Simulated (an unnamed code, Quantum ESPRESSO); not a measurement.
## CsH (invented, started as wurtzite): band edges in two programs

Aim: do two plane-wave programs agree on the gap, masses and deformation potentials of CsH (invented, started as wurtzite)?

Main program and level: Quantum ESPRESSO 7.5 and the unnamed code; DFT PBE, scalar-relativistic, plane waves, GBRV ultrasoft pseudopotentials, in the first sound run; inputs show where later runs differ.

## (1) Set-up

The structure is hexagonal, space group P6_3/mmc (No. 194). The conventional cell has a = 5.341 Å, b = 5.341 Å, c = 6.399 Å, α = 90.00°, β = 90.00°, γ = 120.00°. Nearest to Cs lie 5 H at 3.08 to 3.20 Å. Nearest to H lie 5 Cs at 3.08 to 3.20 Å. Farther neighbours are not listed.

Structure file:

```cif
data_structure
_symmetry_space_group_name_H-M 'P 1'
_symmetry_Int_Tables_number 1
_cell_length_a 5.3413
_cell_length_b 5.3413
_cell_length_c 6.3989
_cell_angle_alpha 90.000
_cell_angle_beta 90.000
_cell_angle_gamma 120.000
_cell_volume 158.10
loop_
_atom_site_label
_atom_site_type_symbol
_atom_site_fract_x
_atom_site_fract_y
_atom_site_fract_z
_atom_site_occupancy
Cs1 Cs 0.33333 0.66667 0.93750 1
Cs2 Cs 0.66667 0.33333 0.43750 1
H3 H 0.33333 0.66667 0.43750 1
H4 H 0.66667 0.33333 0.93750 1
```

## (2) Ground state, Quantum ESPRESSO

The self-consistent density of the unstrained cell, on which its band runs build.

Contents of scf.in:

```
 &control
    calculation='scf',
    prefix='x',
    outdir='./tmp',
    pseudo_dir='./pseudo',
    tprnfor=.true.,
    tstress=.true.,
 /
 &system
    ibrav=0,
    nat=4,
    ntyp=2,
    ecutwfc=40.0,
    ecutrho=240.0,
    occupations='fixed',
    nbnd=12,
 /
 &electrons
    conv_thr=1.0d-12,
    mixing_beta=0.7,
    electron_maxstep=100,
 /
ATOMIC_SPECIES
 Cs    132.9055  Cs.upf
 H       1.0080  H.upf
CELL_PARAMETERS angstrom
     5.341275306    0.000000000    0.000000000
    -2.670637653    4.625680104    0.000000000
     0.000000000    0.000000000    6.398868946
ATOMIC_POSITIONS crystal
 Cs     0.333333333   0.666666667  -0.062500000
 Cs     0.666666667   0.333333333   0.437500000
 H      0.333333333   0.666666667   0.437500000
 H      0.666666667   0.333333333   0.937500000
K_POINTS automatic
 6 6 4 0 0 0
```

Run with:

```
OMP_NUM_THREADS=1 mpirun -n 4 pw.x -nk 4 -in scf.in > scf.out
```

The program printed:

```text
Program PWSCF v.7.5

     This program is part of the open-source Quantum ESPRESSO suite
     for quantum simulation of materials; please cite
         "P. Giannozzi et al., J. Phys.:Condens. Matter 21 395502 (2009);
         "P. Giannozzi et al., J. Phys.:Condens. Matter 29 465901 (2017);
         "P. Giannozzi et al., J. Chem. Phys. 152 154105 (2020);
     in publications or presentations arising from this work. More details at

     Message from routine setup:
     using ibrav=0 with symmetry is DISCOURAGED, use correct ibrav instead

     G-vector sticks info
     --------------------
     sticks:   dense  smooth     PW     G-vecs:    dense   smooth      PW
     Sum        1675    1135    313                66917    36499    5655

     Using Slab Decomposition

     bravais-lattice index     =            0
     lattice parameter (alat)  =      10.0935  a.u.
     unit-cell volume          =    1066.8918 (a.u.)^3
     number of atoms/cell      =            4
     number of atomic types    =            2
     number of electrons       =        20.00
     number of Kohn-Sham states=           12
     kinetic-energy cutoff     =      40.0000  Ry
     charge density cutoff     =     240.0000  Ry
     scf convergence threshold =      1.0E-12
     mixing beta               =       0.7000
     number of iterations used =            8  plain     mixing
     Exchange-correlation=  SLA  PW   PBX  PBC
                           (   1   4   3   4   0   0   0)

     celldm(1)=  10.093547  celldm(2)=   0.000000  celldm(3)=   0.000000
     celldm(4)=   0.000000  celldm(5)=   0.000000  celldm(6)=   0.000000

     crystal axes: (cart. coord. in units of alat)
               a(1) = (   1.000000   0.000000   0.000000 )
               a(2) = (  -0.500000   0.866025   0.000000 )
               a(3) = (   0.000000   0.000000   1.198004 )

     reciprocal axes: (cart. coord. in units 2 pi/alat)
               b(1) = (  1.000000  0.577350 -0.000000 )
               b(2) = (  0.000000  1.154701  0.000000 )
               b(3) = (  0.000000 -0.000000  0.834722 )

     PseudoPot. # 1 for Cs read from file:
     ./pseudo/Cs.upf
     Pseudo is Ultrasoft + core correction, Zval =  9.0
     Using radial grid of  905 points,  6 beta functions with:
                l(1) =   0
                l(2) =   0
                l(3) =   1
                l(4) =   1
                l(5) =   2
                l(6) =   2
     Q(r) pseudized with  6 coefficients,  rinner =    1.500   1.500   1.500
                                                       1.500   1.500

     PseudoPot. # 2 for H  read from file:
     ./pseudo/H.upf
     Pseudo is Ultrasoft, Zval =  1.0
     Using radial grid of  615 points,  2 beta functions with:
                l(1) =   0
                l(2) =   0
     Q(r) pseudized with  8 coefficients,  rinner =    0.700

     atomic species   valence    mass     pseudopotential
     Cs                9.00   132.90550     Cs( 1.00)
     H                 1.00     1.00800     H ( 1.00)

     12 Sym. Ops. (no inversion) found ( 6 have fractional translation)

   Cartesian axes

     site n.     atom                  positions (alat units)
         1        Cs     tau(   1) = (  -0.0000000   0.5773503  -0.0748752  )
         2        Cs     tau(   2) = (   0.5000000   0.2886751   0.5241267  )
         3        H      tau(   3) = (  -0.0000000   0.5773503   0.5241267  )
         4        H      tau(   4) = (   0.5000000   0.2886751   1.1231287  )

     number of k points=    21
                       cart. coord. in units 2pi/alat
        k(    1) = (   0.0000000   0.0000000   0.0000000), wk =   0.0138889
        k(    2) = (   0.0000000   0.0000000   0.2086804), wk =   0.0277778
        k(    3) = (   0.0000000   0.0000000  -0.4173609), wk =   0.0138889
        k(    4) = (   0.0000000   0.1924501   0.0000000), wk =   0.0833333
        k(    5) = (   0.0000000   0.1924501   0.2086804), wk =   0.1666667
        k(    6) = (   0.0000000   0.1924501  -0.4173609), wk =   0.0833333
        k(    7) = (   0.0000000   0.3849002   0.0000000), wk =   0.0833333
        k(    8) = (   0.0000000   0.3849002   0.2086804), wk =   0.1666667
        k(    9) = (   0.0000000   0.3849002  -0.4173609), wk =   0.0833333
        k(   10) = (   0.0000000  -0.5773503   0.0000000), wk =   0.0416667
        k(   11) = (   0.0000000  -0.5773503   0.2086804), wk =   0.0833333
        k(   12) = (   0.0000000  -0.5773503  -0.4173609), wk =   0.0416667
        k(   13) = (   0.1666667   0.2886751   0.0000000), wk =   0.0833333
        k(   14) = (   0.1666667   0.2886751   0.2086804), wk =   0.1666667
        k(   15) = (   0.1666667   0.2886751  -0.4173609), wk =   0.0833333
        k(   16) = (   0.1666667   0.4811252   0.0000000), wk =   0.1666667
        k(   17) = (   0.1666667   0.4811252   0.2086804), wk =   0.3333333
        k(   18) = (   0.1666667   0.4811252  -0.4173609), wk =   0.1666667
        k(   19) = (   0.3333333   0.5773503   0.0000000), wk =   0.0277778
        k(   20) = (   0.3333333   0.5773503   0.2086804), wk =   0.0555556
        k(   21) = (   0.3333333   0.5773503  -0.4173609), wk =   0.0277778

     Dense  grid:    66917 G-vectors     FFT dimensions: (  50,  50,  60)

     Smooth grid:    36499 G-vectors     FFT dimensions: (  45,  45,  50)

     Initial potential from superposition of free atoms

     starting charge      19.9212, renormalised to      20.0000
     Starting wfcs are   28 randomized atomic wfcs

     per-process dynamical memory:    46.8 Mb

     Self-consistent Calculation

     iteration #  1     ecut=    40.00 Ry     beta= 0.70
     Davidson diagonalization with overlap
     ethr =  1.00E-02,  avg # of iterations =  2.0

     total energy              =    -128.39829190 Ry
     estimated scf accuracy    <       0.41210055 Ry

     iteration #  2     ecut=    40.00 Ry     beta= 0.70
     Davidson diagonalization with overlap
     ethr =  2.06E-03,  avg # of iterations =  2.9

     total energy              =    -128.49829155 Ry
     estimated scf accuracy    <       0.03538999 Ry

     iteration #  3     ecut=    40.00 Ry     beta= 0.70
     Davidson diagonalization with overlap
     ethr =  1.77E-04,  avg # of iterations =  2.1

     total energy              =    -128.50455555 Ry
     estimated scf accuracy    <       0.00109736 Ry

     iteration #  4     ecut=    40.00 Ry     beta= 0.70
     Davidson diagonalization with overlap
     ethr =  5.49E-06,  avg # of iterations =  5.0

     total energy              =    -128.50476622 Ry
     estimated scf accuracy    <       0.00013794 Ry

     iteration #  5     ecut=    40.00 Ry     beta= 0.70
     Davidson diagonalization with overlap
     ethr =  6.90E-07,  avg # of iterations =  2.6

     total energy              =    -128.50480638 Ry
     estimated scf accuracy    <       0.00001166 Ry

     iteration #  6     ecut=    40.00 Ry     beta= 0.70
     Davidson diagonalization with overlap
     ethr =  5.83E-08,  avg # of iterations =  4.6

     total energy              =    -128.50481022 Ry
     estimated scf accuracy    <       0.00000010 Ry

     iteration #  7     ecut=    40.00 Ry     beta= 0.70
     Davidson diagonalization with overlap
     ethr =  4.92E-10,  avg # of iterations =  6.4

     total energy              =    -128.50481063 Ry
     estimated scf accuracy    <       0.00000002 Ry

     iteration #  8     ecut=    40.00 Ry     beta= 0.70
     Davidson diagonalization with overlap
     ethr =  8.94E-11,  avg # of iterations =  2.7

     total energy              =    -128.50481063 Ry
     estimated scf accuracy    <          3.5E-10 Ry

     iteration #  9     ecut=    40.00 Ry     beta= 0.70
     Davidson diagonalization with overlap
     ethr =  1.74E-12,  avg # of iterations =  5.0

     total energy              =    -128.50481063 Ry
     estimated scf accuracy    <          5.0E-11 Ry

     iteration # 10     ecut=    40.00 Ry     beta= 0.70
     Davidson diagonalization with overlap
     ethr =  2.48E-13,  avg # of iterations =  3.1

     End of self-consistent calculation

          k = 0.0000 0.0000 0.0000 (  4555 PWs)   bands (ev):

   -19.2878 -19.1985  -6.3912  -6.1305  -6.1305  -5.9291  -5.9291  -5.7748
     0.6616   1.1896   6.1088   6.4364

          k = 0.0000 0.0000 0.2087 (  4566 PWs)   bands (ev):

   -19.2747 -19.2116  -6.3243  -6.1013  -6.1013  -5.9589  -5.9589  -5.8936
     0.9343   1.3171   6.1664   6.1972

          k = 0.0000 0.0000-0.4174 (  4560 PWs)   bands (ev):

   -19.2432 -19.2432  -6.1341  -6.1341  -6.0305  -6.0305  -6.0305  -6.0305
     1.3489   1.3489   6.1247   6.1247

          k = 0.0000 0.1925 0.0000 (  4543 PWs)   bands (ev):

   -19.2809 -19.2022  -6.3537  -6.1695  -6.1538  -5.9804  -5.9219  -5.8104
     0.8444   1.2905   5.2885   6.8057

          k = 0.0000 0.1925 0.2087 (  4551 PWs)   bands (ev):

   -19.2694 -19.2137  -6.3417  -6.1206  -6.1007  -6.0682  -5.9566  -5.8445
     1.1014   1.4272   5.2550   5.9055

          k = 0.0000 0.1925-0.4174 (  4570 PWs)   bands (ev):

   -19.2415 -19.2415  -6.2450  -6.2450  -6.0393  -6.0393  -5.9527  -5.9527
     1.4866   1.4866   5.3028   5.3028

          k = 0.0000 0.3849 0.0000 (  4552 PWs)   bands (ev):

   -19.2642 -19.2127  -6.2575  -6.2499  -6.1950  -6.0731  -5.9127  -5.9027
     1.2077   1.4641   4.9418   6.1369

          k = 0.0000 0.3849 0.2087 (  4561 PWs)   bands (ev):

   -19.2565 -19.2201  -6.3853  -6.2262  -6.1552  -6.0468  -5.9556  -5.8456
     1.4305   1.6211   4.9143   5.4962

          k = 0.0000 0.3849-0.4174 (  4562 PWs)   bands (ev):

   -19.2382 -19.2382  -6.3751  -6.3751  -6.0569  -6.0569  -5.8871  -5.8871
     1.7453   1.7453   4.9541   4.9541

          k = 0.0000-0.5774 0.0000 (  4560 PWs)   bands (ev):

   -19.2517 -19.2221  -6.2914  -6.2139  -6.1805  -6.1149  -5.9778  -5.9099
     1.3928   1.5232   4.9844   5.8908

          k = 0.0000-0.5774 0.2087 (  4554 PWs)   bands (ev):

   -19.2472 -19.2262  -6.4095  -6.2865  -6.1712  -6.0127  -5.9563  -5.8672
     1.5926   1.6943   4.9590   5.3877

          k = 0.0000-0.5774-0.4174 (  4568 PWs)   bands (ev):

   -19.2365 -19.2365  -6.4280  -6.4280  -6.0656  -6.0656  -5.8657  -5.8657
     1.8594   1.8594   4.9543   4.9543

          k = 0.1667 0.2887 0.0000 (  4554 PWs)   bands (ev):

   -19.2690 -19.2095  -6.2857  -6.2143  -6.2021  -6.0423  -5.9223  -5.8754
     1.1186   1.4291   4.9800   6.2056

          k = 0.1667 0.2887 0.2087 (  4545 PWs)   bands (ev):

   -19.2601 -19.2181  -6.3660  -6.2094  -6.1406  -6.0521  -5.9647  -5.8375
     1.3516   1.5806   4.9582   5.5874

          k = 0.1667 0.2887-0.4174 (  4562 PWs)   bands (ev):

   -19.2390 -19.2390  -6.3414  -6.3414  -6.0645  -6.0645  -5.8933  -5.8933
     1.6872   1.6872   5.0142   5.0142

          k = 0.1667 0.4811 0.0000 (  4562 PWs)   bands (ev):

   -19.2517 -19.2220  -6.2847  -6.2098  -6.1812  -6.1124  -5.9770  -5.9255
     1.3992   1.5366   5.0326   5.7818

          k = 0.1667 0.4811 0.2087 (  4558 PWs)   bands (ev):

   -19.2472 -19.2262  -6.3840  -6.2894  -6.2027  -5.9886  -5.9764  -5.8645
     1.6032   1.7068   5.0317   5.4901

          k = 0.1667 0.4811-0.4174 (  4552 PWs)   bands (ev):

   -19.2365 -19.2365  -6.4139  -6.4139  -6.0950  -6.0950  -5.8514  -5.8514
     1.8734   1.8734   5.0584   5.0584

          k = 0.3333 0.5774 0.0000 (  4560 PWs)   bands (ev):

   -19.2361 -19.2361  -6.3058  -6.1694  -6.1694  -6.0785  -6.0785  -5.9395
     1.5367   1.5367   5.2245   5.6050

          k = 0.3333 0.5774 0.2087 (  4575 PWs)   bands (ev):

   -19.2359 -19.2359  -6.3373  -6.3373  -6.2550  -5.9962  -5.9132  -5.9132
     1.7232   1.7232   5.3311   5.6377

          k = 0.3333 0.5774-0.4174 (  4536 PWs)   bands (ev):

   -19.2357 -19.2357  -6.4225  -6.4225  -6.1285  -6.1285  -5.8306  -5.8306
     1.9421   1.9421   5.5541   5.5541

     highest occupied, lowest unoccupied level (ev):     1.9421    4.9143

!    total energy              =    -128.50481063 Ry
     estimated scf accuracy    <          8.8E-13 Ry

     The total energy is the sum of the following terms:
     one-electron contribution =     -22.97387013 Ry
     hartree contribution      =      16.56367848 Ry
     xc contribution           =     -61.87574853 Ry
     ewald contribution        =     -60.21887045 Ry

     convergence has been achieved in  10 iterations

     Forces acting on atoms (cartesian axes, Ry/au):

     atom    1 type  1   force =     0.00000000    0.00000000    0.00000037
     atom    2 type  1   force =     0.00000000   -0.00000000    0.00000037
     atom    3 type  2   force =     0.00000000   -0.00000000   -0.00000037
     atom    4 type  2   force =     0.00000000    0.00000000   -0.00000037

     Total force =     0.000001     Total SCF correction =     0.000000

     Computing stress (Cartesian axis) and pressure

          total   stress  (Ry/bohr**3)                   (kbar)     P=        0.04
   0.00000038  -0.00000000   0.00000000            0.06       -0.00        0.00
   0.00000000   0.00000038  -0.00000000            0.00        0.06       -0.00
   0.00000000  -0.00000000  -0.00000004            0.00       -0.00       -0.01

     Writing all to output data dir ./tmp/x.save/ :
     XML data file, charge density, pseudopotentials, collected wavefunctions

   JOB DONE.
```

Elapsed: 18 s, on 4 MPI ranks of Arm Neoverse N1, shared host; peak memory 0.13 GiB.

Numbers from this step:

| Item | Value |
| --- | --- |
| free energy | -1748.3970 eV |
| energy per atom | -437.0993 eV |
| volume per atom | 39.52 Å³ |
| pressure | 0.003667 GPa |
| gap on the ground-state mesh | 2.972 eV |

At this level the gap is 2.97 eV on the k-mesh of the self-consistent run, which can miss the band edges.

(Part 1 of 4 ends here.)

[Launcher and loader lines and one remark on files are left out of these logs.]

[Logs are printed without paths, hosts, clocks, repeated set-up lines and the standing remarks that a program may print on its own settings, such as how far it seeks lower states.]

[Hosts, paths, dates, database ids (printed as entryN), source tags and the programs' standing remarks are cut or masked in the printed files.]
